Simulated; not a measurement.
**What other settings do to the phonons of CsH (model cell, started as layered BN type)**

Which inputs matter for the phonons of CsH (model cell, started as layered BN type), and which break the run?

Method: DFT LDA, scalar-relativistic, plane waves, PAW.

The structure was built from a prototype and need not be the compound's stable phase.

### Step 1. Starting point

Symmetry: P6_3/mmc, No. 194, hexagonal system. Conventional cell: a = 5.096 Å, b = 5.096 Å, c = 6.079 Å, α = 90.00°, β = 90.00°, γ = 120.00°. Nearest to Cs lie 5 H at 2.94 to 3.04 Å. Nearest to H lie 5 Cs at 2.94 to 3.04 Å. Farther neighbours are not listed.

Structure file:

```cif
data_structure
_symmetry_space_group_name_H-M 'P6_3/mmc'
_symmetry_Int_Tables_number 194
_cell_length_a 5.0961
_cell_length_b 5.0961
_cell_length_c 6.0794
_cell_angle_alpha 90.000
_cell_angle_beta 90.000
_cell_angle_gamma 120.000
_cell_volume 136.73
loop_
_atom_site_label
_atom_site_type_symbol
_atom_site_symmetry_multiplicity
_atom_site_Wyckoff_symbol
_atom_site_fract_x
_atom_site_fract_y
_atom_site_fract_z
_atom_site_occupancy
Cs1 Cs 2 c 0.33333 0.66667 0.25000 1
H1 H 2 d 0.66667 0.33333 0.25000 1
```

### Step 2. Linear response at the zone centre

The cell comes from relaxations at this level that are not shown. The zone centre comes first: it holds the modes that light can see, as far as symmetry allows. The response to a homogeneous field gives the Born charges and the dielectric tensor, and its change with displacement the Raman tensors.

Contents of input.yaml:

```yaml
crystal:
  lattice:
    - [5.09614705, 0.0, 0.0]
    - [-2.548073525, 4.4133928068, 0.0]
    - [0.0, 0.0, 6.0794210478]
  atoms:
    - { symbol: Cs, position: [0.3333333333, 0.6666666667, 0.25] }
    - { symbol: Cs, position: [0.6666666667, 0.3333333333, 0.75] }
    - { symbol: H, position: [0.6666666667, 0.3333333333, 0.25] }
    - { symbol: H, position: [0.3333333333, 0.6666666667, 0.75] }
kpoints:
  mp_grid: { grid: [6, 6, 4] }
hamiltonian:
  xc: lda
scf:
  occupations: { method: fixed }
output:
  eigenvalues: true
phonons:
  method: dfpt
  dielectric: true
  rigid_motions: translations
  raman: true
```

The run is started by

```console
$ dft run input.yaml --threads 4 --pin off --max-ram 7168MiB --backend cpu --events-out ev --progress --plain --runs-dir out
```

Numbers of over 12 decimals in the logs are rounded to 6 here.

Output:

```text
Engine: dft, aarch64-unknown-linux-gnu
Pseudopotentials: kind: paw
Pseudopotential: Cs, paw, valence charge 9, recommended cutoff 420 eV (normal), Cs.paw
Pseudopotential: H, paw, valence charge 1, recommended cutoff 420 eV (normal), H.paw
Functional definition: SPW92
  exchange = slater_x
  correlation = pw_c
Crystal: 4 atoms, lattice volume = 136.734 Å³
Basis set: ecut = 420 eV, 2691 PW (Γ), exchange–correlation on 72×72×96 points (8 copies of the dense FFT grid, shifted against one another)
Bands: 14, of which v1, the nominal top of the filled ones, is band 10 counted from 1 (9 counted from 0)
Symmetry: 24 space group operations
k-points: 47 of 144 (irreducible under 2 space group operations, time reversal used)
Non-local potential: Cs, projectors of the file, l = 0: 3, l = 1: 2, l = 2: 2, l = 3: 2
Non-local potential: H, projectors of the file, l = 0: 2, l = 1: 1
PAW form: soft (Blöchl's): semilocal exchange-correlation on the pseudo side does not see the compensation charge
PAW frozen core: Cs, regenerated for the run's functional, and the local potential with it (the file was generated under x = pbe(κ = 0.804, μ = 0.219515), c = pbe(β = 0.066725))
PAW one-centre angular grid: Cs, 194 points (default); XC on 64 Gauss nodes
PAW one-centre angular grid: H, 110 points (default); XC on 64 Gauss nodes
Initial density: superposition of atomic densities (neutral atoms: chi_scale 0, normalization atom), corrected by the library's trained network
Initial wavefunctions: pseudopotential atomic-orbital guess
Functional: x = slater, c = lda
SCF iter   1: F=—  HF=-11041.671436 eV  |F-HF|=—  |Δ(HF+E_count)|=         —  Δρ=6.77e-3  dr2=6.05e-2  ethr=1.77e-3  ⟨swp⟩=4.6  Hψ=3228  notcnv=0  defer=88
preconditioner: auto → Resta (q_TF=auto, 1.980 Å⁻¹)  ε∞=2.6  [insulator: Δε(μ)=2.371 eV  Ē_g=9.948 eV  n_scr=20 (ndim 8)  ℏωp=12.7 eV  f_vac=0.127  ε∞_Penn≈2.6]
SCF iter   2: F=—  HF=-11041.652834 eV  |F-HF|=—  |Δ(HF+E_count)|=   1.86e-2  Δρ=2.37e-3  dr2=7.12e-3  ethr=3.02e-4  ⟨swp⟩=2.0  Hψ=1125  notcnv=0  defer=87
SCF iter   3: F=—  HF=-11041.651011 eV  |F-HF|=—  |Δ(HF+E_count)|=   1.82e-3  Δρ=3.38e-4  dr2=1.44e-4  ethr=3.56e-5  ⟨swp⟩=2.0  Hψ=850  notcnv=0  defer=91
SCF iter   4: F=—  HF=-11041.651066 eV  |F-HF|=—  |Δ(HF+E_count)|=   5.43e-5  Δρ=4.46e-5  dr2=4.00e-6  ethr=7.20e-7  ⟨swp⟩=2.6  Hψ=1026  notcnv=0  defer=76
SCF iter   5: F=—  HF=-11041.651068 eV  |F-HF|=—  |Δ(HF+E_count)|=   2.77e-6  Δρ=1.06e-5  dr2=1.34e-7  ethr=2.00e-8  ⟨swp⟩=2.8  Hψ=1142  notcnv=0  defer=41
SCF iter   6: F=—  HF=-11041.651068 eV  |F-HF|=—  |Δ(HF+E_count)|=   1.49e-7  Δρ=2.21e-6  dr2=5.07e-9  ethr=6.69e-10  ⟨swp⟩=2.1  Hψ=1043  notcnv=0  defer=9
SCF iter   7: F=—  HF=-11041.651068 eV  |F-HF|=—  |Δ(HF+E_count)|=   1.79e-9  Δρ=5.17e-7  dr2=5.07e-10  ethr=2.53e-11  ⟨swp⟩=2.1  Hψ=1061  notcnv=0  defer=9
SCF iter   8: F=-11041.651068 eV  HF=-11041.651068 eV  |F-HF|=1.46e-11  |Δ(HF+E_count)|=  2.60e-10  Δρ=5.79e-8  dr2=1.15e-11  ethr=1.00e-12  ⟨swp⟩=8.4  Hψ=4261  notcnv=0
SCF 1 converged in 8 iterations: F = -11041.651068 eV  dr2 = 1.15e-11
  greatest PAW one-centre occupation: 0.930 electrons in one spin orbital (limit 2), on the Cs atom at site 1 (counted from 0), in its partial waves of l = 0
DFPT response loops at Γ: preconditioner auto → Resta (q_TF=auto, 1.980 Å⁻¹)  ε∞=4.8 (no band partly filled); β = 1.00, the filter's whole step (`scf.mixing.beta` (0.50) is not read by the response loops at its default; to damp them type it under 1.00, their step now; it binds the ground state too); Broyden in place of MSR1
── the response to a field inside a basis, on 8×8×6 k-points: an SCF that follows is theirs, and a resumed run solves both again ──
Bands: 11, of which v1, the nominal top of the filled ones, is band 10 counted from 1 (9 counted from 0)
k-points: 60 of 384 (irreducible under 8 space group operations)
Initial density: handed on by an earlier stage of this run
Initial wavefunctions: pseudopotential atomic-orbital guess (no wavefunctions were taken with the density)
Eigensolver: Dense (60 Hₖ)
SCF iter   1: F=—  HF=-11041.650740 eV  |F-HF|=—  |Δ(HF+E_count)|=         —  Δρ=1.00e-4  dr2=2.95e-6  ethr=1.00e-1
preconditioner: auto → Resta (q_TF=auto, 1.980 Å⁻¹)  ε∞=3.0  [insulator: Δε(μ)=2.605 eV  Ē_g=8.920 eV  n_scr=20 (ndim 8)  ℏωp=12.7 eV  f_vac=0.125  ε∞_Penn≈3.0]
SCF iter   2: F=—  HF=-11041.650742 eV  |F-HF|=—  |Δ(HF+E_count)|=   1.22e-6  Δρ=5.25e-5  dr2=8.76e-7  ethr=1.47e-8
SCF iter   3: F=—  HF=-11041.650742 eV  |F-HF|=—  |Δ(HF+E_count)|=   4.78e-7  Δρ=1.54e-6  dr2=3.13e-9  ethr=4.38e-9
SCF iter   4: F=—  HF=-11041.650742 eV  |F-HF|=—  |Δ(HF+E_count)|=   1.00e-9  Δρ=4.39e-7  dr2=2.25e-10  ethr=1.57e-11
SCF iter   5: F=-11041.650742 eV  HF=-11041.650742 eV  |F-HF|=1.27e-11  |Δ(HF+E_count)|=  1.98e-10  Δρ=4.24e-8  dr2=4.11e-12  ethr=1.12e-12
SCF 1 converged in 5 iterations: F = -11041.650742 eV  dr2 = 4.11e-12
DFPT response loops at Γ: mixed as the last ones told, above
DFPT response loops at Γ: mixed as the last ones told, above
SCF converged after 8 iterations
Free energy (F): -11041.651068 eV
Harris-Foulkes:  -11041.651068 eV  (|F-HF|=1.46e-11)
Internal energy: -11041.651068 eV  (E = F + TS)
E sigma→0 (E₀):  -11041.651068 eV
Fermi energy:    2.707460 eV
--- Per-component energies (eV) ---
  E_band       = -129.674914
  E_kinetic    = 311.390199
  E_local      = -598.143667  (includes V_loc(G=0)·N_el)
  E_nonlocal   = 67.754175
  E_hartree    = 206.592022
  E_xc         = -363.413738
  E_vxc        = -276.458013  (∫ρ·V_xc dr)
  E_paw        = -9806.635154  (= ΣΔE_a)
  E_vpaw       = -47.399500  (= ΣTr[D̂ρ^β])
  E_aug_tail   = -0.002103  (compensation charges beyond the density's cutoff)
  E_ewald      = -859.733915
  E_core_change = 0.541113  (= ΣΔE_core)
  E_smearing   = -0.000000  (= −TS)
  E_closure    = 0.000000  (closes the sum)
  Σ components = -11041.651068   (vs F -11041.651068, Δ=0.00e0)
--- Band table (eV; the first three rows and the last of 47) ---
  k-point 0: bands = [... 6 lower, -5.0671, -4.8401, 1.0343, 1.5587, 6.6392, 6.9080, 6.9080, 7.8223]
  k-point 1: bands = [... 6 lower, -5.1135, -5.0390, 1.4106, 1.7711, 6.6178, 6.6178, 6.7363, 7.2651]
  k-point 2: bands = [... 6 lower, -5.2245, -5.2245, 1.9272, 1.9272, 6.6729, 6.6729, 6.6729, 6.6729]
  k-point 46: bands = [... 6 lower, -5.1456, -4.9748, 2.2548, 2.3294, 5.4056, 5.8850, 7.0078, 7.3003]
--- Phonons (Γ-DFPT): 4 representative perturbations + reference, on 47 of 144 k-points (Σ response iterations 12) ---
  k mesh reduced under 2 symmetry operations, with k and −k counted as one. Each operation leaves every solved perturbation unchanged. A smaller set is not considered because the run solves the response to a homogeneous field
  ASR residual: 1.634e-5 → 0.000e0 eV/Å²; symmetrization residual: 1.977e-6 eV/Å²
  ASR residual per site (eV/Å²): 1.63e-5 1.63e-5 1.40e-5 1.40e-5
  Γ frequencies (cm⁻¹): 0.00 0.00 0.00 30.88 30.88 58.51 465.27 519.21 550.82 550.82 555.91 555.91
  ε∞ (high-frequency dielectric tensor):
        2.986952     0.000000     0.000000
        0.000000     2.986952     0.000000
        0.000000     0.000000     3.077866
  ε⁰ (static dielectric tensor: ions relaxed, cell fixed):
        5.127786     0.000000    -0.000000
        0.000000     5.127786    -0.000000
       -0.000000    -0.000000     7.255608
  ε⁰ − ε∞ (ionic part):
        2.140834     0.000000    -0.000000
        0.000000     2.140834    -0.000000
       -0.000000    -0.000000     4.177742
  softest optical mode at Γ: 30.88 cm⁻¹; the repairs (sum rule, projections) moved no ω² at Γ by more than (3.19 cm⁻¹)²
  Born effective charges Z* (e; rows j = field, columns β = displacement):
    site 0:
         0.95896   -0.00000    0.00000
         0.00000    0.95896    0.00000
         0.00000    0.00000    1.12119
    site 1:
         0.95896    0.00000    0.00000
         0.00000    0.95896    0.00000
         0.00000    0.00000    1.12119
    site 2:
        -0.95896   -0.00000    0.00000
         0.00000   -0.95896    0.00000
         0.00000    0.00000   -1.12119
    site 3:
        -0.95896    0.00000    0.00000
         0.00000   -0.95896    0.00000
         0.00000    0.00000   -1.12119
  Z* charge neutrality: 1.435e-3 e pre-enforcement
  solved inside a basis spanned on kpoints, on 8×8×6 k-points: ε∞ is read to err by 7.3e-3, Z* by 1.0e-2 e (field_mesh: kpoints solves on kpoints); Z* is corrected for what the basis lacks
  Raman tensors (in the event stream and the table raman_tensors.tsv): an entry may err by 1.6e-3 Å², one of the second-order susceptibility by 2.1e-20 pm/V (basis, points and sum rule); their sum over the sites missed zero by 2.665e-15 Å² ahead of its enforcement
  optical modes at Γ without the LO–TO term, one row a degenerate level:
      ω (cm⁻¹)  modes    IR ((D/Å)²/amu)  static Raman (Å⁴/amu)  depolarisation
         30.88      2             0.0000                 0.7927           0.750
         58.51      1             0.0000                 0.0000               —
        465.27      1            57.9795                 0.0000               —
        519.21      1             0.0000                 0.0000               —
        550.82      2             0.0000               943.5988           0.750
        555.91      2            84.8281                 0.0000               —
  optical modes at Γ + LO–TO along q̂ = [1.0000, 0.0000, 0.0000]:
      ω (cm⁻¹)  modes    IR ((D/Å)²/amu)  static Raman (Å⁴/amu)  depolarisation
         30.88      2             0.0000                 0.7927           0.750
         58.51      1             0.0000                 0.0000               —
        465.27      1            57.9795                 0.0000               —
        519.21      1             0.0000                 0.0000               —
        550.82      2             0.0000               943.5988           0.750
        555.91      1            42.4140                 0.0000               —
        728.38      1            42.4140                 0.0000               —
  optical modes at Γ + LO–TO along q̂ = [0.0000, 1.0000, 0.0000]:
      ω (cm⁻¹)  modes    IR ((D/Å)²/amu)  static Raman (Å⁴/amu)  depolarisation
         30.88      2             0.0000                 0.7927           0.750
         58.51      1             0.0000                 0.0000               —
        465.27      1            57.9795                 0.0000               —
        519.21      1             0.0000                 0.0000               —
        550.82      2             0.0000               943.5988           0.750
        555.91      1            42.4140                 0.0000               —
        728.38      1            42.4140                 0.0000               —
  optical modes at Γ + LO–TO along q̂ = [0.0000, 0.0000, 1.0000]:
      ω (cm⁻¹)  modes    IR ((D/Å)²/amu)  static Raman (Å⁴/amu)  depolarisation
         30.88      2             0.0000                 0.7927           0.750
         58.51      1             0.0000                 0.0000               —
        519.21      1             0.0000                 0.0000               —
        550.82      2             0.0000               943.5988           0.750
        555.91      2            84.8281                 0.0000               —
        714.36      1            57.9795                 0.0000               —
```

Wall time 1.8 min (4 threads of Arm Neoverse V2, shared host); peak memory 1.3 GiB.

This step gave:

| Quantity | Value |
| --- | --- |
| gap on the k-mesh | 2.557 eV |
| volume per atom | 34.18 Å³ |
| sum-rule residual before enforcement | 1.63e-5 eV/Å² |
| miss of the charge sum rule | 0.001435 e |
| estimated error of the dielectric tensor | 0.007308 |
| estimated error of the Born charges | 0.01027 e |
| point group | 6/mmm |
| highest optical mode at the zone centre (no LO-TO term) | 555.9 cm⁻¹ |
| lowest optical zone-centre mode | 30.88 cm⁻¹ |
| mean high-frequency dielectric constant | 3.017 |
| largest Born charge (third of the trace) | 1.013 e |
| mean static dielectric constant | 5.837 |
| top of the zone-centre spectrum with the field | 728.4 cm⁻¹ |

Without the LO-TO term. Patterns of degenerate modes are one choice out of their space. The modes at Γ (shares of kinetic energy by element, %):

| mode | frequency (cm⁻¹) | symmetry | Cs % | H % |
| --- | --- | --- | --- | --- |
| 1 | 0.0 | acoustic | 99 | 1 |
| 2 | 0.0 | acoustic | 99 | 1 |
| 3 | 0.0 | acoustic | 99 | 1 |
| 4 | 30.9 | E2g | 99 | 1 |
| 5 | 30.9 | E2g | 99 | 1 |
| 6 | 58.5 | B1g | 100 | 0 |
| 7 | 465.3 | A2u | 1 | 99 |
| 8 | 519.2 | B1g | 0 | 100 |
| 9 | 550.8 | E2g | 1 | 99 |
| 10 | 550.8 | E2g | 1 | 99 |
| 11 | 555.9 | E1u | 1 | 99 |
| 12 | 555.9 | E1u | 1 | 99 |

Displacements in mode 5 (30.9 cm⁻¹), the largest set to 1:
```
Cs1  0.04 -1.00  0.00
Cs2 -0.04  1.00  0.00
H3   0.04 -0.89  0.00
H4  -0.04  0.89  0.00
```

Displacements in mode 8 (519.2 cm⁻¹), the largest set to 1:
```
Cs1  0.00  0.00  0.00
Cs2  0.00  0.00  0.00
H3   0.00  0.00  1.00
H4   0.00  0.00 -1.00
```

Before it was imposed, the acoustic sum rule was missed by 1.6e-5 eV/Å² and the charge sum rule by 0.0014 e. Small misses are needed for a sound result but don't prove that mesh and cutoff are converged. The lowest optical mode is real, 30.9 cm⁻¹.

### Step 3. The dispersion

The mesh has a single point along some directions, so zone-edge points there are not solved. Linear response on a 2×2×1 q mesh gives force constants as far as a supercell of that size would, and the tensors from the zone-centre run are typed in so that the long-range dipole term is interpolated apart.

input.yaml, the sections that differ from step 2:

```yaml
phonons:
  method: dfpt
  qmesh: [2, 2, 1]
  temperatures: { t_max: 1000, t_step: 50 }
  qpath:
    path:
      - [[0.0, 0.0, 0.0], [0.5, 0.0, 0.0], [0.33333333, 0.33333333, 0.0], [0.0, 0.0, 0.0], [0.0, 0.0, 0.5], [0.5, 0.0, 0.5], [0.33333333, 0.33333333, 0.5], [0.0, 0.0, 0.5]]
      - [[0.5, 0.0, 0.5], [0.5, 0.0, 0.0]]
      - [[0.33333333, 0.33333333, 0.5], [0.33333333, 0.33333333, 0.0]]
    npoints: 10
  non_analytic_term:
    high_frequency_dielectric_tensor: [[2.987, 0.0, 0.0], [0.0, 2.987, 0.0], [0.0, 0.0, 3.0779]]
    born_effective_charges:
      - { species: Cs, tensor: [[0.959, 0.0, 0.0], [0.0, 0.959, 0.0], [0.0, 0.0, 1.1212]] }
      - { species: Cs, tensor: [[0.959, 0.0, 0.0], [0.0, 0.959, 0.0], [0.0, 0.0, 1.1212]] }
      - { species: H, tensor: [[-0.959, 0.0, 0.0], [0.0, -0.959, 0.0], [0.0, 0.0, -1.1212]] }
      - { species: H, tensor: [[-0.959, 0.0, 0.0], [0.0, -0.959, 0.0], [0.0, 0.0, -1.1212]] }
    source: "zone-centre run at this cell"
# crystal, kpoints, hamiltonian, scf, output: as in step 2
```

Output:

```text
Warning: phonons: the dynamical matrix that this run interpolates holds no multipole term above the dipole-dipole one, and a site of this crystal is no centre of inversion, so its interpolated transverse optical and acoustic branches and sound speeds can stay off near Gamma, and the density of states and the thermodynamics with them. What a run solves at a wave vector of phonons.qpoints, Gamma apart, where the deck admits one, is free of this, and under fd what a larger phonons.supercell samples
[...]
Crystal: 4 atoms, lattice volume = 136.734 Å³
Basis set: ecut = 420 eV, 2691 PW (Γ), exchange–correlation on 72×72×96 points (8 copies of the dense FFT grid, shifted against one another)
Bands: 14, of which v1, the nominal top of the filled ones, is band 10 counted from 1 (9 counted from 0)
Symmetry: 24 space group operations
k-points: 21 of 144
[...]
SCF iter   1: F=—  HF=-11041.671455 eV  |F-HF|=—  |Δ(HF+E_count)|=         —  Δρ=6.77e-3  dr2=6.06e-2  ethr=1.77e-3  ⟨swp⟩=4.4  Hψ=1442  notcnv=0  defer=37
[...]
SCF iter   9: F=-11041.651068 eV  HF=-11041.651068 eV  |F-HF|=7.28e-12  |Δ(HF+E_count)|=  1.46e-11  Δρ=1.49e-8  dr2=3.44e-13  ethr=1.00e-12  ⟨swp⟩=7.3  Hψ=1768  notcnv=0
SCF 1 converged in 9 iterations: F = -11041.651068 eV  dr2 = 3.44e-13
[...]
NSCF: frozen V_eff on 21 k-points
[...]
DFPT response loops at q = (0, 0, 0) (fractional): preconditioner auto → Resta (q_TF=auto, 1.980 Å⁻¹)  ε∞=4.8 (no band partly filled); β = 1.00, the filter's whole step (`scf.mixing.beta` (0.50) is not read by the response loops at its default; to damp them type it under 1.00, their step now; it binds the ground state too); Broyden in place of MSR1
[...]
SCF converged after 9 iterations
Free energy (F): -11041.651068 eV
[...]
Internal energy: -11041.651068 eV  (E = F + TS)
E sigma→0 (E₀):  -11041.651068 eV
Fermi energy:    2.707463 eV
[...]
--- Band table (eV; the first three rows and the last of 21) ---
  k-point 0: bands = [... 6 lower, -5.0671, -4.8401, 1.0343, 1.5587, 6.6392, 6.9080, 6.9080, 7.8223]
  k-point 1: bands = [... 6 lower, -5.1135, -5.0390, 1.4106, 1.7711, 6.6178, 6.6178, 6.7363, 7.2651]
  k-point 2: bands = [... 6 lower, -5.2245, -5.2245, 1.9272, 1.9272, 6.6729, 6.6729, 6.6729, 6.6729]
  k-point 20: bands = [... 6 lower, -4.9179, -4.9179, 2.7075, 2.7075, 5.9619, 5.9619, 6.0937, 6.0937]
--- Phonons (Γ-DFPT): 4 representative perturbations + reference (Σ response iterations 12) ---
  ASR residual: 4.460e-6 → 0.000e0 eV/Å²; symmetrization residual: 8.931e-7 eV/Å²
  ASR residual per site (eV/Å²): 4.46e-6 4.46e-6 3.19e-6 3.19e-6
[...]
--- Phonons (arbitrary-q DFPT): 2 irreducible q on the 2×2×1 mesh ---
  q = [0.0000, 0.0000, 0.0000] (star 1, of the zone-centre solve; hermiticity 1.29e-6, symmetrization 1.45e-13): -0.00 -0.00 0.00 30.88 30.88 58.51 465.27 519.21 550.82 550.82 555.91 555.91
  q = [0.0000, -0.5000, 0.0000] (star 3, 6 solved perturbations on 39 of 144 k-point pairs; hermiticity 8.21e-7, symmetrization 6.52e-7): 13.35 34.13 43.17 45.79 54.32 66.16 489.42 499.18 504.19 521.48 647.58 652.18
  sum rule: each row above includes the acoustic sum rule's correction from the zone centre's row sums; it moved no ω² by more than (0.93 cm⁻¹)²
  mesh force constants: q→R imaginary residual 1.29e-17; ASR residual 4.460e-6 → 0.000e0 eV/Å²; symmetrization residual 1.776e-15 eV/Å²
  interpolated dispersion: 94 rows × 12 modes
  density of states and harmonic sums: on the 14×14×10 q-mesh, interpolated from the force constants of a 2×2×1 supercell (with the dipole–dipole term of supplied tensors)
  largest difference from the sums on the solved wave vectors: F 1.55e-1 eV, S 2.21e-4 and C_V 6.35e-5 eV/K
  zero-point energy: 0.223375 eV/cell   skipped modes (ω ≤ 0): 3   left out of the sums: 1.28e-4 of the cell's modes: C_V's classical limit lies that fraction below 3 k_B per atom; for a crystal, a wire or a layer, F and S can be off by more, and a phonons.interpolated_qmesh denser along its periods is the remedy for the sampling
```

Wall time 17 s (4 threads); peak memory 0.58 GiB.

This step gave:

| Quantity | Value |
| --- | --- |
| sum-rule residual before enforcement | 4.46e-6 eV/Å² |
| lowest mode on the q mesh (acoustic modes at Γ apart) | 13.35 cm⁻¹ |
| highest frequency at a solved wavevector (no LO-TO term at Γ) | 652.2 cm⁻¹ |

Frequencies (cm⁻¹) solved at each irreducible wavevector; negative means imaginary. Frequencies by wavevector, by row:

| q in reciprocal lattice units | star | mode 1 | mode 2 | mode 3 | mode 4 | mode 10 | mode 11 | mode 12 |
| --- | --- | --- | --- | --- | --- | --- | --- | --- |
| 0 0 0 | 1 | 0 | 0 | 0 | 30.9 | 550.8 | 555.9 | 555.9 |
| 0 -0.5 0 | 3 | 13.3 | 34.1 | 43.2 | 45.8 | 521.5 | 647.6 | 652.2 |

Symmetry leaves 2 wavevectors to solve. The lowest mode among them, the acoustic zeros apart, lies at q = (0, -0.5, 0) and is real, 13.3 cm⁻¹.

(Part 1 of 2 ends here.)

[Logs are printed without paths, hosts, clocks, repeated set-up lines and the standing remarks that a program may print on its own settings, such as how far it seeks lower states.]

[Hosts, paths, dates, database ids (printed as entryN), source tags and the programs' standing remarks are cut or masked in the printed files.]
